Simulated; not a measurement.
# A GaN/AlN heterostructure: alignment and tunnelling, part 2 of 4

Is the second crystal in GaN/AlN a barrier for electrons, for holes, or both? The lead is GaN wurtzite(0001) and the layer set into it AlN wurtzite(0001), on a common net of side 3.22 Å (+0.0 % and +2.9 % against typed lattice constants near PBE's). Layer spacings come from each crystal relaxed along the normal on that net, and the joins take bond lengths estimated from both crystals. The first steps treat the bulk crystals alone.

PBE DFT, plane waves, PAW files (the session's first sound run).

So far. Step 3 (Band edges, strain 0, crystal GaN wurtzite(0001)): The searched edges give 1.71 eV, as on the mesh.

## 4. Relaxing along the normal, strain 0.0288, crystal AlN wurtzite(0001)

System of this step: AlN. Symmetry: P6_3mc, No. 186, hexagonal system. The conventional cell has a = 3.220 Å, b = 3.220 Å, c = 4.919 Å, α = 90.00°, β = 90.00°, γ = 120.00°. Nearest to Al lie 4 N at 1.88 to 1.95 Å. Nearest to N lie 4 Al at 1.88 to 1.95 Å. Farther neighbours and most contacts between anions are not listed.

The crystal is held to the common net and relaxed along the normal.

Contents of input.yaml:

```yaml
crystal:
  lattice:
    - [3.22, 0.0, 0.0]
    - [-1.61, 2.7886018002, 0.0]
    - [0.0, 0.0, 4.9189584665]
  atoms:
    - { symbol: Al, position: [0.3333333333, 0.6666666667, 0.0] }
    - { symbol: "N", position: [0.3333333333, 0.6666666667, 0.382] }
    - { symbol: Al, position: [0.6666666667, 0.3333333333, 0.5] }
    - { symbol: "N", position: [0.6666666667, 0.3333333333, 0.882] }
kpoints:
  mp_grid: { grid: [8, 8, 6] }
scf:
  occupations: { method: fixed }
  max_iter: 120
hamiltonian:
  xc: pbe
output: {}
relax:
  f_tol: 0.01
  max_steps: 40
  cell: { fix: [a, b, angles] }
```

Run with:

```console
> dft run input.yaml --threads 4 --pin off --max-ram 16384MiB --backend cpu --events-out ev --progress --plain --runs-dir out
```

Numbers of over 12 decimals in the logs are rounded to 6 here.

What it wrote:

```text
[...]
Crystal: 4 atoms, lattice volume = 44.169 Å³
Basis set: ecut = 420 eV, 881 PW (Γ), exchange–correlation on 48×48×72 points (8 copies of the dense FFT grid, shifted against one another)
Bands: 12, of which v1, the nominal top of the filled ones, is band 8 counted from 1 (7 counted from 0)
Symmetry: 12 space group operations
[...]
k-points: 40 of 384 (time reversal used)
[...]
SCF iter   1: F=—  HF=-1848.398419 eV  |F-HF|=—  |Δ(HF+E_count)|=         —  Δρ=9.55e-4  dr2=1.32e-4  ethr=1.77e-3  ⟨swp⟩=5.0  Hψ=2657  notcnv=0  defer=66
[...]
SCF iter   6: F=-1848.398560 eV  HF=-1848.398560 eV  |F-HF|=8.50e-11  |Δ(HF+E_count)|=   1.39e-8  Δρ=4.68e-7  dr2=4.17e-11  ethr=4.09e-11  ⟨swp⟩=1.3  Hψ=1440  notcnv=0
SCF 1 converged in 6 iterations: F = -1848.398560 eV  dr2 = 4.17e-11
[...]
relax step   1: F+E_penalty+E_count = -1848.39855961 eV  Δ(F+E_penalty+E_count) = +0.000e0 eV  max|allowed force component| = 4.831e-1 eV/Å  Δτ_max = 0.0000 Å  P = -6.469 GPa  Ω = 44.169 Å³  fix = [a, b, alpha, beta, gamma]  reactions: a -12.121, b -12.121 GPa  (6 SCF iters, dr2 threshold 1.00e-7 eV, accepted)
Crystal: 4 atoms, lattice volume = 44.246 Å³
[...]
SCF iter   4: F=-1848.407153 eV  HF=-1848.407153 eV  |F-HF|=2.11e-8  |Δ(HF+E_count)|=   2.97e-6  Δρ=4.68e-5  dr2=3.58e-7  ethr=2.50e-9  ⟨swp⟩=3.0  Hψ=1893  notcnv=0
SCF 2 converged in 4 iterations: F = -1848.407153 eV  dr2 = 3.58e-7
relax step   2: F+E_penalty+E_count = -1848.40715300 eV  Δ(F+E_penalty+E_count) = -8.593e-3 eV  max|allowed force component| = 3.456e-1 eV/Å  Δτ_max = 0.0042 Å  P = -6.957 GPa  Ω = 44.246 Å³  energy of the carried Pulay correction = -2.236e-4 eV  fix = [a, b, alpha, beta, gamma]  reactions: a -12.002, b -12.002 GPa  (4 SCF iters, dr2 threshold 4.00e-7 eV, accepted)
Crystal: 4 atoms, lattice volume = 44.273 Å³
[...]
SCF iter   5: F=-1848.416899 eV  HF=-1848.416899 eV  |F-HF|=7.24e-8  |Δ(HF+E_count)|=   4.60e-7  Δρ=2.78e-5  dr2=2.23e-7  ethr=2.50e-9  ⟨swp⟩=2.0  Hψ=1691  notcnv=0
SCF 3 converged in 5 iterations: F = -1848.416899 eV  dr2 = 2.23e-7
relax step   3: F+E_penalty+E_count = -1848.41689888 eV  Δ(F+E_penalty+E_count) = -9.746e-3 eV  max|allowed force component| = 3.468e-2 eV/Å  Δτ_max = 0.0128 Å  P = -7.475 GPa  Ω = 44.273 Å³  energy of the carried Pulay correction = -3.030e-4 eV  fix = [a, b, alpha, beta, gamma]  reactions: a -11.379, b -11.379 GPa  (5 SCF iters, dr2 threshold 4.00e-7 eV, accepted)
[...]
relax step   4: F+E_penalty+E_count = -1848.41699194 eV  Δ(F+E_penalty+E_count) = -9.307e-5 eV  max|allowed force component| = 2.996e-3 eV/Å  Δτ_max = 0.0014 Å  P = -7.535 GPa  Ω = 44.280 Å³  energy of the carried Pulay correction = -3.217e-4 eV  fix = [a, b, alpha, beta, gamma]  reactions: a -11.315, b -11.315 GPa  (4 SCF iters, dr2 threshold 2.78e-7 eV, accepted)
[...]
relax step   5: F+E_penalty+E_count = -1848.41728933 eV  Δ(F+E_penalty+E_count) = -2.974e-4 eV  max|allowed force component| = 2.910e-3 eV/Å  Δτ_max = 0.0000 Å  P = -7.519 GPa  Ω = 44.280 Å³  fix = [a, b, alpha, beta, gamma]  reactions: a -11.309, b -11.309 GPa  stress off target by 6.06e-2 GPa on what of the cell is left free  SCF on the basis re-selected at this cell (its energy is not comparable with the rows above)  (5 SCF iters)
[...]
relax step   6: F+E_penalty+E_count = -1848.41727264 eV  Δ(F+E_penalty+E_count) = +1.669e-5 eV  max|allowed force component| = 6.308e-5 eV/Å  Δτ_max = 0.0001 Å  P = -7.543 GPa  Ω = 44.286 Å³  energy of the carried Pulay correction = -1.812e-5 eV  fix = [a, b, alpha, beta, gamma]  reactions: a -11.313, b -11.313 GPa  (4 SCF iters, dr2 threshold 9.18e-9 eV, accepted)
[...]
SCF iter   4: F=-1848.417288 eV  HF=-1848.417288 eV  |F-HF|=3.64e-12  |Δ(HF+E_count)|=  5.07e-10  Δρ=1.57e-7  dr2=3.45e-12  ethr=1.00e-12  ⟨swp⟩=2.3  Hψ=1761  notcnv=0
SCF 7 converged in 4 iterations: F = -1848.417288 eV  dr2 = 3.45e-12
relax step   7: F+E_penalty+E_count = -1848.41728795 eV  Δ(F+E_penalty+E_count) = -1.531e-5 eV  max|allowed force component| = 5.615e-5 eV/Å  Δτ_max = 0.0000 Å  P = -7.543 GPa  Ω = 44.286 Å³  fix = [a, b, alpha, beta, gamma]  reactions: a -11.313, b -11.313 GPa  stress off target by 1.71e-3 GPa on what of the cell is left free  SCF on the basis re-selected at this cell (its energy is not comparable with the rows above)  (4 SCF iters)
[...]
SCF converged after 4 iterations
Free energy (F): -1848.417288 eV
[...]
Internal energy: -1848.417288 eV  (E = F + TS)
E sigma→0 (E₀):  -1848.417288 eV
Fermi energy:    6.784317 eV
[...]
--- Forces (eV/Å), atoms counted from 1 ---
  atom   1  Al    -0.00000000    -0.00000000    -0.00005895
  atom   2  N     -0.00000000     0.00000000     0.00005334
  atom   3  Al     0.00000000     0.00000000    -0.00005895
  atom   4  N      0.00000000    -0.00000000     0.00005334
  max |Σ_I F_I| component: 1.12e-5 eV/Å
--- Stress (GPa, compression-positive) ---
      -11.313053      -0.000000       0.000000
        0.000000     -11.313053       0.000000
        0.000000       0.000000      -0.001708
  P = ⅓ Tr σ = -7.5426 GPa (-75.426 kbar)
--- Relaxed structure (5 steps of the walk, 5 accepted, 2 SCFs on fresh bases) ---
[...]
cell:  # Å, volume = 44.2859 Å³
    - [3.220000, 0, 0.0]
    - [-1.610000, 2.788602, 0.0]
    - [0.0, 0.0, 4.932003]
  atoms:
    - { symbol: Al, position: [0.333333, 0.666667, -0.00373539] }
    - { symbol: N, position: [0.333333, 0.666667, 0.385735] }
    - { symbol: Al, position: [0.666667, 0.333333, 0.496265] }
    - { symbol: N, position: [0.666667, 0.333333, 0.885735] }
```

The job ended after 3.3 s (4 threads of Arm Neoverse V1, shared host; peak memory 0.32 GiB; 12 s of CPU time).

Step by step:

| step | energy less that of the first step (eV) | largest force component (eV/Å) | pressure (GPa) | volume (Å³) |
| --- | --- | --- | --- | --- |
| 1 | 0.0000 | 0.4831 | -6.47 | 44.17 |
| 2 | -0.0086 | 0.3456 | -6.96 | 44.25 |
| 3 | -0.0183 | 0.0347 | -7.48 | 44.27 |
| 4 | -0.0184 | 0.0030 | -7.53 | 44.28 |
| 5* | -0.0187 | 0.0029 | -7.52 | 44.28 |
| 6 | -0.0187 | 0.0001 | -7.54 | 44.29 |
| 7* | -0.0187 | 0.0001 | -7.54 | 44.29 |

Relaxation steps marked * repeat the geometry before them on a plane-wave basis chosen anew for their cell, so energy and pressure can jump there.

Forces are held to the 12 operations that the run works with; a distortion that breaks them can't arise in this run.

| conventional cell, symmetrised | before | after | change |
| --- | --- | --- | --- |
| a (Å) | 3.220 | 3.220 | +0.0 % |
| b (Å) | 3.220 | 3.220 | +0.0 % |
| c (Å) | 4.919 | 4.932 | +0.3 % |
| volume (Å³/atom) | 11.04 | 11.07 | +0.3 % |

The atoms that moved most (Å, as changes of fractional coordinates times the final cell):

| atom | dx | dy | dz | length |
| --- | --- | --- | --- | --- |
| N2 | 0.000 | 0.000 | 0.018 | 0.018 |
| Al1 | 0.000 | 0.000 | -0.018 | 0.018 |
| Al3 | 0.000 | 0.000 | -0.018 | 0.018 |
| N4 | 0.000 | 0.000 | 0.018 | 0.018 |

Final coordinates:

```xyz
4
Lattice="3.2200 0.0000 0.0000 -1.6100 2.7886 0.0000 0.0000 0.0000 4.9320" Properties=species:S:1:pos:R:3 pbc="T T T"
Al    0.0000    1.8591   -0.0184
N     0.0000    1.8591    1.9024
Al    1.6100    0.9295    2.4476
N     1.6100    0.9295    4.3685
```

Numbers from this step:

```yaml
free_energy: -1848.4173 eV
fermi_energy: 6.784 eV
pressure: -7.543 GPa
```

The relaxation ends with a largest force component of 5.6e-5 eV/Å.

## 5. The bulk crystal and its band edges, strain 0.0288, crystal AlN wurtzite(0001)

The band edges of the next crystal.

Contents of input.yaml:

```yaml
crystal:
  lattice:
    - [3.22, 0.0, 0.0]
    - [-1.61, 2.7886018002, 0.0]
    - [0.0, 0.0, 4.9320034759]
  atoms:
    - { symbol: Al, position: [0.3333333333, 0.6666666667, -0.0037353949] }
    - { symbol: "N", position: [0.3333333333, 0.6666666667, 0.3857353949] }
    - { symbol: Al, position: [0.6666666667, 0.3333333333, 0.4962646051] }
    - { symbol: "N", position: [0.6666666667, 0.3333333333, 0.8857353949] }
kpoints:
  mp_grid: { grid: [12, 12, 6] }
  band_path: { path: [VBM, CBM], npoints: 24 }
scf:
  occupations: { method: fixed }
  max_iter: 120
hamiltonian:
  xc: pbe
output:
  eigenvalues: true
checkpoint:
  write: AlN.run
  compress: false
  write_wavefunctions: false
```

What it wrote:

```text
[...]
Crystal: 4 atoms, lattice volume = 44.286 Å³
Basis set: ecut = 420 eV, 881 PW (Γ)
Bands: 12, of which v1, the nominal top of the filled ones, is band 8 counted from 1 (7 counted from 0)
Symmetry: 12 space group operations
[...]
k-points: 76 of 864 (time reversal used)
[...]
SCF iter   1: F=—  HF=-1848.417220 eV  |F-HF|=—  |Δ(HF+E_count)|=         —  Δρ=9.58e-4  dr2=1.38e-4  ethr=1.77e-3  ⟨swp⟩=5.1  Hψ=5059  notcnv=0  defer=121
[...]
SCF iter   6: F=-1848.417589 eV  HF=-1848.417589 eV  |F-HF|=1.74e-10  |Δ(HF+E_count)|=   1.23e-8  Δρ=6.51e-7  dr2=8.86e-11  ethr=3.72e-11  ⟨swp⟩=3.7  Hψ=4944  notcnv=0
SCF 1 converged in 6 iterations: F = -1848.417589 eV  dr2 = 8.86e-11
[...]
SCF converged after 6 iterations
Free energy (F): -1848.417589 eV
[...]
Internal energy: -1848.417589 eV  (E = F + TS)
E sigma→0 (E₀):  -1848.417589 eV
Fermi energy:    6.784214 eV
[...]
--- Band table (eV; the first three rows and the last of 76) ---
  k-point 0: bands = [... 4 lower, 5.5088, 6.2712, 6.2712, 6.7842, 10.2541, 12.3362, 16.8823, 16.8823]
  k-point 1: bands = [... 4 lower, 5.5566, 6.1715, 6.2168, 6.2168, 10.7629, 12.4325, 16.7931, 16.8461]
  k-point 2: bands = [... 4 lower, 5.6899, 5.6899, 6.0715, 6.0715, 11.6893, 12.5873, 16.4600, 16.8941]
  k-point 75: bands = [... 4 lower, 2.9127, 2.9127, 5.9675, 5.9675, 13.9749, 13.9749, 14.2040, 14.2040]
```

Run time: 1.9 s. Hardware: 4 threads; peak memory 0.33 GiB.

This step gave:

| Property | Result |
| --- | --- |
| free energy | -1848.4176 eV |
| gap on the k-mesh | 3.470 eV |
| gap on path | 3.470 eV, by band count; negative where bands overlap |

Levels at VBM (eV): -5.81, -1.28, -1.28, -0.51, -0.51, 0.00, 3.47, 5.55.

The searched edges give 3.47 eV, as on the mesh.

## 6. Transmission through the layer, stack GaN 16 / AlN 4, barrier thickness 4.95 Å

This step: PBE DFT, plane waves, PAW files; ballistic transmission by layer matching, the first crystal as both leads.

System of this step: GaN (16) / AlN (4). The cell holds 20 atoms: 10 N, 8 Ga and 2 Al. Its edges and angles: a = 3.220 Å, b = 3.220 Å, c = 25.898 Å, α = 90.0°, β = 90.0°, γ = 120.0°. Regions: 0: GaN, 16 atoms (8 N and 8 Ga); 1: AlN, 4 atoms (2 N and 2 Al). The structure's axis is c.

The layer is set into the first crystal, whose middle serves as both leads. T(E) is solved over a window about the lead's gap, at the wavevectors (0, 0).

Contents of input.yaml:

```yaml
crystal:
  lattice:
    - [3.22, 0.0, 0.0]
    - [-1.61, 2.7886018002, 0.0]
    - [0.0, 0.0, 25.8975478711]
  atoms:
    - { symbol: "N", position: [0.3333333333, 0.6666666667, 0.0] }
    - { symbol: Ga, position: [0.6666666667, 0.3333333333, 0.0249100618] }
    - { symbol: "N", position: [0.6666666667, 0.3333333333, 0.1011946406] }
    - { symbol: Ga, position: [0.3333333333, 0.6666666667, 0.1261047024] }
    - { symbol: "N", position: [0.3333333333, 0.6666666667, 0.2023892812] }
    - { symbol: Ga, position: [0.6666666667, 0.3333333333, 0.2272993431] }
    - { symbol: "N", position: [0.6666666667, 0.3333333333, 0.3035839218] }
    - { symbol: Ga, position: [0.3333333333, 0.6666666667, 0.3284939837] }
    - { symbol: "N", position: [0.3333333333, 0.6666666667, 0.4047785624] }
    - { symbol: Ga, position: [0.6666666667, 0.3333333333, 0.4296886243] }
    - { symbol: "N", position: [0.6666666667, 0.3333333333, 0.505973203] }
    - { symbol: Ga, position: [0.3333333333, 0.6666666667, 0.5308832649] }
    - { symbol: "N", position: [0.3333333333, 0.6666666667, 0.6071678436] }
    - { symbol: Ga, position: [0.6666666667, 0.3333333333, 0.6320779055] }
    - { symbol: "N", position: [0.6666666667, 0.3333333333, 0.7083624842] }
    - { symbol: Ga, position: [0.3333333333, 0.6666666667, 0.7332725461] }
    - { symbol: "N", position: [0.3333333333, 0.6666666667, 0.8086938724] }
    - { symbol: Al, position: [0.6666666667, 0.3333333333, 0.829743373] }
    - { symbol: "N", position: [0.6666666667, 0.3333333333, 0.90391531] }
    - { symbol: Al, position: [0.3333333333, 0.6666666667, 0.9249648106] }
kpoints:
  mp_grid: { grid: [12, 12, 1] }
scf:
  occupations: { method: fixed }
  max_iter: 120
hamiltonian:
  xc: pbe
output:
  eigenvalues: true
  transmission:
    leads: [[6, 10]]
    kpoints: [[0.0, 0.0]]
    e_range: [-1.5, 3.7]
    de: 0.07
  write_potential: true
  write_density: true
  volumetric_format: npy
```

What it wrote:

```text
[...]
Crystal: 20 atoms, lattice volume = 232.542 Å³
Basis set: ecut = 420 eV, 4635 PW (Γ)
Bands: 100, of which v1, the nominal top of the filled ones, is band 80 counted from 1 (79 counted from 0)
Symmetry: 6 space group operations
[...]
k-points: 19 of 144 (time reversal used)
[...]
SCF iter   1: F=—  HF=-35191.715720 eV  |F-HF|=—  |Δ(HF+E_count)|=         —  Δρ=1.19e-3  dr2=1.94e-2  ethr=1.77e-3  ⟨swp⟩=4.9  Hψ=5918  notcnv=0  defer=320
[...]
SCF iter   8: F=-35191.713484 eV  HF=-35191.713484 eV  |F-HF|=1.48e-9  |Δ(HF+E_count)|=   3.44e-8  Δρ=2.69e-6  dr2=1.77e-8  ethr=6.25e-11  ⟨swp⟩=11.4  Hψ=7301  notcnv=0
SCF 1 converged in 8 iterations: F = -35191.713484 eV  dr2 = 1.77e-8
[...]
transmission: 7 of 34 steps passed
transmission: 15 of 34 steps passed
[...]
transmission: 34 of 34 steps passed
SCF converged after 8 iterations
Free energy (F): -35191.713484 eV
[...]
Internal energy: -35191.713484 eV  (E = F + TS)
E sigma→0 (E₀):  -35191.713484 eV
Fermi energy:    9.048424 eV
[...]
--- Band table (eV; the first three rows and the last of 19) ---
  k-point 0: bands = [... 76 lower, 8.8174, 8.8174, 9.0484, 9.0484, 10.7094, 11.5286, 11.8242, 12.6056, ... 16 higher]
  k-point 1: bands = [... 76 lower, 8.6762, 8.7402, 8.7917, 8.9799, 11.2440, 11.8852, 12.1845, 12.9411, ... 16 higher]
  k-point 2: bands = [... 76 lower, 8.3334, 8.5315, 8.6218, 8.7888, 12.1118, 12.5480, 12.8632, 13.4830, ... 16 higher]
  k-point 18: bands = [... 76 lower, 7.2252, 7.2460, 7.5486, 7.5624, 13.8392, 14.3565, 14.5342, 14.9754, ... 16 higher]
--- Transmission ---
  basis      : 85 plane waves across, 34 finite elements along
  points     : 1, as listed
  energies   : 75 from -1.500000 to 3.680000 eV about the Fermi level, 0.070000 eV apart; the leads are filled to 0.830507 eV, and channels, transmission and decay are at 0.810000 eV
  crystal 0  : N2Ga2, at the sites [6, 10], period 5.2414 Å, over 20.97 Å; its Hamiltonian steps by up to 218.6 meV: too much for a lead, lay more layers or, if its atoms are ordered, name the step of that order
    offset         : up to 0.0000 Å between an atom of the period and one for which it stands
    channels       : 0.000000e0 a spin
    conductance    : none, the energies end too early or step too widely for 300 K: set another output.transmission.e_range or a lower de, or, where they end at an eighth of basis.ecutwfc, a higher one
    slowest decay  : 0.1233 /Å at (0.0000, 0.0000)
  junction   : crystal 0 to crystal 0, 11.79 to 32.45 Å
    transmission   : 0.000000e0 a spin
[...]
```

The job ended after 17 s (4 threads; peak memory 0.92 GiB; 67 s of CPU time).

The run converged, but its result is set aside: the leads' potential steps by 219 meV from one period to the next, far too much for a lead.

## 7. Transmission through the layer, 24 atoms

System of this step: GaN (16) / AlN (8). The cell holds 24 atoms: 12 N, 8 Ga and 4 Al. Its edges and angles: a = 3.220 Å, b = 3.220 Å, c = 30.830 Å, α = 90.0°, β = 90.0°, γ = 120.0°. Regions: 0: GaN, 16 atoms (8 N and 8 Ga); 1: AlN, 8 atoms (4 N and 4 Al). The structure's axis is c.

A thicker layer on the same net, with the same lead.

Contents of input.yaml:

```yaml
crystal:
  lattice:
    - [3.22, 0.0, 0.0]
    - [-1.61, 2.7886018002, 0.0]
    - [0.0, 0.0, 30.829551347]
  atoms:
    - { symbol: "N", position: [0.3333333333, 0.6666666667, 0.0] }
    - { symbol: Ga, position: [0.6666666667, 0.3333333333, 0.0209250375] }
    - { symbol: "N", position: [0.6666666667, 0.3333333333, 0.085005877] }
    - { symbol: Ga, position: [0.3333333333, 0.6666666667, 0.1059309145] }
    - { symbol: "N", position: [0.3333333333, 0.6666666667, 0.170011754] }
    - { symbol: Ga, position: [0.6666666667, 0.3333333333, 0.1909367915] }
    - { symbol: "N", position: [0.6666666667, 0.3333333333, 0.255017631] }
    - { symbol: Ga, position: [0.3333333333, 0.6666666667, 0.2759426685] }
    - { symbol: "N", position: [0.3333333333, 0.6666666667, 0.340023508] }
    - { symbol: Ga, position: [0.6666666667, 0.3333333333, 0.3609485455] }
    - { symbol: "N", position: [0.6666666667, 0.3333333333, 0.4250293849] }
    - { symbol: Ga, position: [0.3333333333, 0.6666666667, 0.4459544225] }
    - { symbol: "N", position: [0.3333333333, 0.6666666667, 0.5100352619] }
    - { symbol: Ga, position: [0.6666666667, 0.3333333333, 0.5309602995] }
    - { symbol: "N", position: [0.6666666667, 0.3333333333, 0.5950411389] }
    - { symbol: Ga, position: [0.3333333333, 0.6666666667, 0.6159661764] }
    - { symbol: "N", position: [0.3333333333, 0.6666666667, 0.6793218636] }
    - { symbol: Al, position: [0.6666666667, 0.3333333333, 0.6970039389] }
    - { symbol: "N", position: [0.6666666667, 0.3333333333, 0.7593101096] }
    - { symbol: Al, position: [0.3333333333, 0.6666666667, 0.7769921849] }
    - { symbol: "N", position: [0.3333333333, 0.6666666667, 0.8392983556] }
    - { symbol: Al, position: [0.6666666667, 0.3333333333, 0.856980431] }
    - { symbol: "N", position: [0.6666666667, 0.3333333333, 0.9192866017] }
    - { symbol: Al, position: [0.3333333333, 0.6666666667, 0.936968677] }
kpoints:
  mp_grid: { grid: [12, 12, 1] }
scf:
  occupations: { method: fixed }
  max_iter: 120
hamiltonian:
  xc: pbe
output:
  eigenvalues: true
  transmission:
    leads: [[6, 10]]
    kpoints: [[0.0, 0.0]]
    e_range: [-1.5, 3.7]
    de: 0.07
  write_potential: true
  write_density: true
  volumetric_format: npy
  elf: true
```

What it wrote:

```text
[...]
Crystal: 24 atoms, lattice volume = 276.828 Å³
Basis set: ecut = 420 eV, 5515 PW (Γ)
Bands: 112, of which v1, the nominal top of the filled ones, is band 88 counted from 1 (87 counted from 0)
Symmetry: 6 space group operations
[...]
k-points: 19 of 144 (time reversal used)
[...]
SCF iter   1: F=—  HF=-37040.119565 eV  |F-HF|=—  |Δ(HF+E_count)|=         —  Δρ=1.24e-3  dr2=4.58e-2  ethr=1.77e-3  ⟨swp⟩=4.9  Hψ=6768  notcnv=0  defer=407
[...]
SCF iter   8: F=-37040.112321 eV  HF=-37040.112321 eV  |F-HF|=4.31e-9  |Δ(HF+E_count)|=   5.55e-8  Δρ=2.98e-6  dr2=2.86e-8  ethr=5.68e-11  ⟨swp⟩=13.3  Hψ=9896  notcnv=0
SCF 1 converged in 8 iterations: F = -37040.112321 eV  dr2 = 2.86e-8
[...]
transmission: 7 of 41 steps passed
transmission: 11 of 41 steps passed
[...]
transmission: 41 of 41 steps passed
SCF converged after 8 iterations
Free energy (F): -37040.112321 eV
[...]
Internal energy: -37040.112321 eV  (E = F + TS)
E sigma→0 (E₀):  -37040.112321 eV
Fermi energy:    9.013800 eV
[...]
--- Band table (eV; the first three rows and the last of 19) ---
  k-point 0: bands = [... 84 lower, 8.7004, 8.7004, 9.0138, 9.0138, 10.3882, 11.1494, 11.5847, 12.1922, ... 20 higher]
  k-point 1: bands = [... 84 lower, 8.6169, 8.6422, 8.6794, 8.9424, 10.8746, 11.5313, 11.9619, 12.5470, ... 20 higher]
  k-point 2: bands = [... 84 lower, 8.2314, 8.3963, 8.5382, 8.7455, 11.6905, 12.2267, 12.6463, 13.1019, ... 20 higher]
  k-point 18: bands = [... 84 lower, 6.9875, 7.0120, 7.5595, 7.5717, 13.2990, 13.8576, 14.1430, 14.4928, ... 20 higher]
--- Transmission ---
  basis      : 85 plane waves across, 41 finite elements along
  points     : 1, as listed
[...]
channels       : 0.000000e0 a spin
[...]
slowest decay  : 0.1217 /Å at (0.0000, 0.0000)
  junction   : crystal 0 to crystal 0, 11.79 to 37.38 Å
    transmission   : 0.000000e0 a spin
[...]
```

It took 24 s on 4 threads; peak memory 1.1 GiB; 96 s of CPU time.

The run converged, but its result is set aside: the leads' potential steps by 372 meV from one period to the next, far too much for a lead.

[end of part 2 of 4]

[Logs are printed without paths, hosts, clocks, repeated set-up lines and the standing remarks that a program may print on its own settings, such as how far it seeks lower states.]

[Hosts, paths, dates, database ids (printed as entryN), source tags and the programs' standing remarks are cut or masked in the printed files.]
